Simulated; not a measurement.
# λ, α²F and ρ(T) of TiOs in the Bh ordering, part 2 of 4

Each step names its level of theory.

So far. Step 2 (Rough relaxation): The largest force is now zero by symmetry and the largest stress component 0.047 GPa. Step 3 (Relaxing cell and atoms): The largest force is now zero by symmetry and the largest stress component 0.0062 GPa.

The structure was built from a prototype and need not be the compound's stable phase.

## (4) Tight relaxation

Level of this step: DFT LDA, scalar-relativistic, plane waves, PAW.

No force is left; the cell is relaxed once more with another smearing and tight thresholds.

File input.yaml:

```yaml
crystal:
  lattice:
    - [2.8556429527, 0.0, 0.0]
    - [-1.4278214764, 2.4730593411, 0.0]
    - [0.0, 0.0, 4.0830887957]
  atoms:
    - { symbol: Os, position: [0.3333333333, 0.6666666667, 0.25] }
    - { symbol: Ti, position: [0.6666666667, 0.3333333333, 0.75] }
kpoints:
  mp_grid: { grid: [12, 12, 8] }
hamiltonian:
  xc: lda
scf:
  occupations: { method: methfessel_paxton, width: 0.2 }
output:
  forces: true
  stress: true
  eigenvalues: true
relax:
  adjacent_minimum: "off"
  f_tol: 0.001
  max_steps: 60
  cell: { stress_tol: 0.01 }
```

Started as:

```sh
> dft run input.yaml --threads 4 --pin off --max-ram 8192MiB --backend cpu --events-out ev --progress --plain --runs-dir out
```

Numbers of over 12 decimals in the logs are rounded to 6 here.

What it wrote:

```text
[the first part of the log is left out]
  E_xc         = -363.631434
  E_vxc        = -408.008698  (∫ρ·V_xc dr)
  E_paw        = -9747.217506  (= ΣΔE_a)
  E_vpaw       = -388.345501  (= ΣTr[D̂ρ^β])
  E_aug_tail   = 0.000023  (compensation charges beyond the density's cutoff)
  E_ewald      = -3374.116289
  E_core_change = 0.688684  (= ΣΔE_core)
  E_smearing   = 0.000870  (= −TS)
  E_closure    = -0.000000  (closes the sum)
  Σ components = -13569.115995   (vs F -13569.115995, Δ=0.00e0)
[...]
--- Stress (GPa, compression-positive) ---
        0.000363      -0.000000      -0.000000
        0.000000       0.000363      -0.000000
       -0.000000      -0.000000       0.004262
  P = ⅓ Tr σ = 0.0017 GPa (0.017 kbar)
--- Band table (eV; the first three rows and the last of 95) ---
[...]
--- Relaxed structure (3 steps of the walk, 2 accepted, 1 SCFs on fresh bases) ---
[...]
cell:  # Å, volume = 28.8302 Å³
    - [2.855336, 2.886451794315579e-11, 0.0]
    - [-1.427668, 2.472794, 0.0]
    - [0.0, 0.0, 4.083215]
  atoms:
    - { symbol: Os, position: [0.333333, 0.666667, 0.25] }
    - { symbol: Ti, position: [0.666667, 0.333333, 0.75] }
```

It took 3.8 s on 4 threads of Intel Xeon Platinum 8488C (Sapphire Rapids), shared host; peak memory 0.45 GiB; 13 s of CPU time.

Little changed from the start: no atom moved by 0.005 Å and no cell edge by 0.1 %.

Numbers from this step:

* pressure: 0.001663 GPa

The largest force is now zero by symmetry and the largest stress component 0.0043 GPa, small enough for phonons.

## (5) Lattice stability: q 2×2×1, k 6×6×4

Before any scattering is computed, the phonons show whether the structure is a minimum.

File input.yaml:

```yaml
crystal:
  lattice:
    - [2.855336096, 0.0, 0.0]
    - [-1.427668048, 2.4727935955, 0.0]
    - [0.0, 0.0, 4.0832154042]
  atoms:
    - { symbol: Os, position: [0.3333333333, 0.6666666667, 0.25] }
    - { symbol: Ti, position: [0.6666666667, 0.3333333333, 0.75] }
kpoints:
  mp_grid: { grid: [6, 6, 4] }
hamiltonian:
  xc: lda
scf:
  occupations: { method: methfessel_paxton, width: 0.2 }
output:
  eigenvalues: true
phonons:
  method: dfpt
  qmesh: [2, 2, 1]
  temperatures: { t_max: 1000, t_step: 50 }
  qpath:
    path:
      - [[0.0, 0.0, 0.0], [0.5, 0.0, 0.0], [0.33333333, 0.33333333, 0.0], [0.0, 0.0, 0.0], [0.0, 0.0, 0.5], [0.5, 0.0, 0.5], [0.33333333, 0.33333333, 0.5], [0.0, 0.0, 0.5]]
      - [[0.5, 0.0, 0.5], [0.5, 0.0, 0.0]]
      - [[0.33333333, 0.33333333, 0.5], [0.33333333, 0.33333333, 0.0]]
    npoints: 10
```

What it wrote:

```text
[...]
Crystal: 2 atoms, lattice volume = 28.830 Å³
Basis set: ecut = 420 eV, 565 PW (Γ), exchange–correlation on 40×40×60 points (8 copies of the dense FFT grid, shifted against one another)
Bands: 18, of which v1, the nominal top of the filled ones, is band 14 counted from 1 (13 counted from 0)
Symmetry: 12 space group operations
k-points: 21 of 144 (time reversal used)
[...]
SCF iter   1: F=—  HF=-13569.137530 eV  |F-HF|=—  |Δ(HF+E_count)|=         —  Δρ=1.13e-2  dr2=3.05e-2  ethr=1.77e-3  ⟨swp⟩=4.5  Hψ=1429  notcnv=0
[...]
SCF iter   8: F=-13569.129433 eV  HF=-13569.129433 eV  |F-HF|=0.00e0  |Δ(HF+E_count)|=  1.64e-11  S|Δr|=    0.00e0  Δρ=4.85e-8  dr2=2.38e-13  ethr=1.00e-12  ⟨swp⟩=5.0  Hψ=1448  notcnv=0
SCF 1 converged in 8 iterations: F = -13569.129433 eV  dr2 = 2.38e-13
[...]
phonons: the bands overlap, so this run is a metal and interpolates without the dipole-dipole term. If the crystal is really an insulator or semiconductor, its LO-TO splitting is missing
NSCF: frozen V_eff on 21 k-points
[...]
DFPT response loops at q = (0, 0, 0) (fractional): preconditioner auto → Kerker (q_TF=auto, 2.715 Å⁻¹) (partly filled bands, converged f_vac=0.000); β = 1.00, the filter's whole step (`scf.mixing.beta` (0.50) is not read by the response loops under this deck's `scf.mixing.preconditioner`; to damp them name `kerker` or `kerker_dos`, under which they read `scf.mixing.beta`, and type it under 1.00, their step now; both keys bind the ground state too); Broyden in place of MSR1
[...]
SCF converged after 8 iterations
Stability not checked: this state was not tested for a lower state beside it, because cold or Methfessel-Paxton smearing, or corrected tetrahedra, fill the levels in a way that the test cannot read (fill_not_monotonic; see scf.lower_state_search)
Free energy (F): -13569.129433 eV
[...]
Internal energy: -13569.140060 eV  (E = F + TS)
E sigma→0 (E₀):  -13569.132090 eV
Entropy (-TS):   0.010627 eV (5.313 meV/atom)
Fermi energy:    20.460354 eV
[...]
--- Band table (eV; the first three rows and the last of 21) ---
  k-point 0: bands = [... 10 lower, 18.1496, 18.1496, 19.7898, 19.7898, 21.0413, 21.2156, 21.2156, 22.5499]
  k-point 1: bands = [... 10 lower, 17.9303, 17.9303, 19.5462, 19.5462, 20.0500, 21.2640, 21.7904, 21.7904]
  k-point 2: bands = [... 10 lower, 17.8058, 17.8058, 18.3250, 19.1902, 19.1902, 20.6661, 22.8876, 22.8876]
  k-point 20: bands = [... 10 lower, 17.0563, 17.2100, 17.6345, 19.9597, 21.1413, 21.5260, 22.3990, 23.6037]
--- Phonons (Γ-DFPT): 4 representative perturbations + reference (Σ response iterations 12) ---
  ASR residual: 9.438e-6 → 0.000e0 eV/Å²; symmetrization residual: 6.896e-6 eV/Å²
  ASR residual per site (eV/Å²): 9.44e-6 7.95e-6
  Γ frequencies (cm⁻¹): 0.00 0.00 0.00 166.58 166.58 255.37
--- Phonons (arbitrary-q DFPT): 2 irreducible q on the 2×2×1 mesh ---
  q = [0.0000, 0.0000, 0.0000] (star 1, of the zone-centre solve; hermiticity 1.50e-6, symmetrization 8.87e-13): -0.00 0.00 0.00 166.58 166.58 255.37
  q = [0.0000, -0.5000, 0.0000] (star 3, 6 solved perturbations on 39 of 144 k-point pairs; hermiticity 2.14e-4, symmetrization 1.51e-5): 86.29 108.07 110.84 173.10 179.39 325.88
  sum rule: each row above includes the acoustic sum rule's correction from the zone centre's row sums; it moved no ω² by more than (0.21 cm⁻¹)²
  mesh force constants: q→R imaginary residual 7.46e-18; ASR residual 9.438e-6 → 0.000e0 eV/Å²; symmetrization residual 2.220e-15 eV/Å²
  interpolated dispersion: 93 rows × 6 modes
  density of states and harmonic sums: on the 26×26×15 q-mesh, interpolated from the force constants of a 2×2×1 supercell (no non-analytic term)
  largest difference from the sums on the solved wave vectors: F 1.44e-1 eV, S 2.09e-4 and C_V 6.46e-5 eV/K
  zero-point energy: 0.058339 eV/cell   skipped modes (ω ≤ 0): 3   left out of the sums: 4.93e-5 of the cell's modes: C_V's classical limit lies that fraction below 3 k_B per atom; for a crystal, a wire or a layer, F and S can be off by more, and a phonons.interpolated_qmesh denser along its periods is the remedy for the sampling
```

It took 4.7 s on 4 threads; peak memory 0.49 GiB; 16 s of CPU time.

This step gave:

| Property | Result |
| --- | --- |
| zero point energy | 0.05834 eV/cell |
| share of imaginary modes in the plain interpolation between solved wavevectors | 0 |
| highest frequency, solved or plainly interpolated | 325.9 cm⁻¹ |
| Debye temperature (second moment) | 322 K |

Solved on the 2×2×1 mesh alone; all other wavevectors are interpolated, and an axis with one point has no dispersion of its own. The phonon branches at the labelled points (cm⁻¹):

```tsv
point	branch 1	branch 2	branch 3	branch 4	branch 5	branch 6
Γ	0	0	0	167	167	255
halfway	62	64	88	173	222	256
M	86	108	111	173	179	326
halfway	94	109	114	166	215	312
K	104	104	124	153	273	273
halfway	73	73	93	186	212	266
Γ	0	0	0	167	167	255
halfway	49	49	76	159	159	244
A	75	75	114	149	149	228
halfway	83	95	119	164	198	253
L	90	112	122	163	178	326
halfway	95	110	123	159	215	311
H	104	104	124	153	273	273
halfway	86	98	120	181	190	264
A	75	75	114	149	149	228
jump to L	90	112	122	163	178	326
halfway	88	111	115	169	178	326
M	86	108	111	173	179	326
jump to H	104	104	124	153	273	273
halfway	104	104	124	153	273	273
K	104	104	124	153	273	273
```

The phonon branches as a text plot (rows in cm⁻¹):

```
    319 |      ****                     ****            *****
    306 |          *                        *
    292 |     *       **                     * ***
    278 |    *      **  *              *      *   *          ****
    265 |           *    *                    *    *
    251 |** *               ****      *        *
    238 |  *          *   **    **           *  *   *
    224 |   *      *      *       ****               ***
    210 |  * *         * * *         *      *    *
    197 |     *   *     *   *         *    *      ***
    183 | *   ****     * **            * **       ** *  *****
    170 |*****  ***   *    *****    * *****      *  *   *****
    156 |          ***          ** ***     ******    **      ****
    143 |                         *                    *
    129 |           **                   ********            ****
    115 |       ****  *           ***********    ************
    102 |    ****  ******        *     **   ********        *****
     88 |   * *****    ****          *******     ****   *****
     75 |    **          * *    * ****               ***
     61 |  **             *      *
     48 | *                **  **
     34 |  *                ** *
     20 |**                  **
      7 |*                    *
         Γ      M    K        Γ   A       L   H       A|L  M|H  K
```

Lowest modes at the softest wavevector of the mesh. Modes at q = (0.000, 0.500, 0.000), with each element's share of the kinetic energy:

```tsv
mode	frequency (cm⁻¹)	Os %	Ti %
1	86.3	97	3
2	108.1	82	18
3	110.8	100	0
4	173.1	18	82
5	179.4	3	97
6	325.9	0	100
```

Displacements in mode 1 (86.3 cm⁻¹), the largest set to 1, in the home cell:
```
Os1 -1.00  0.00  0.00
Ti2 -0.33  0.00  0.00
```

Displacements in mode 5 (179.4 cm⁻¹), the largest set to 1, in the home cell:
```
Os1 -0.08  0.00  0.00
Ti2  1.00  0.00  0.00
```

Among the solved wavevectors the lowest mode, translations apart, is 86.3 cm⁻¹, so these are real on this k mesh.

(Continued in part 3 of 4.)

[Logs are printed without paths, hosts, clocks, repeated set-up lines and the standing remarks that a program may print on its own settings, such as how far it seeks lower states.]

[Hosts, paths, dates, database ids (printed as entryN), source tags and the programs' standing remarks are cut or masked in the printed files.]
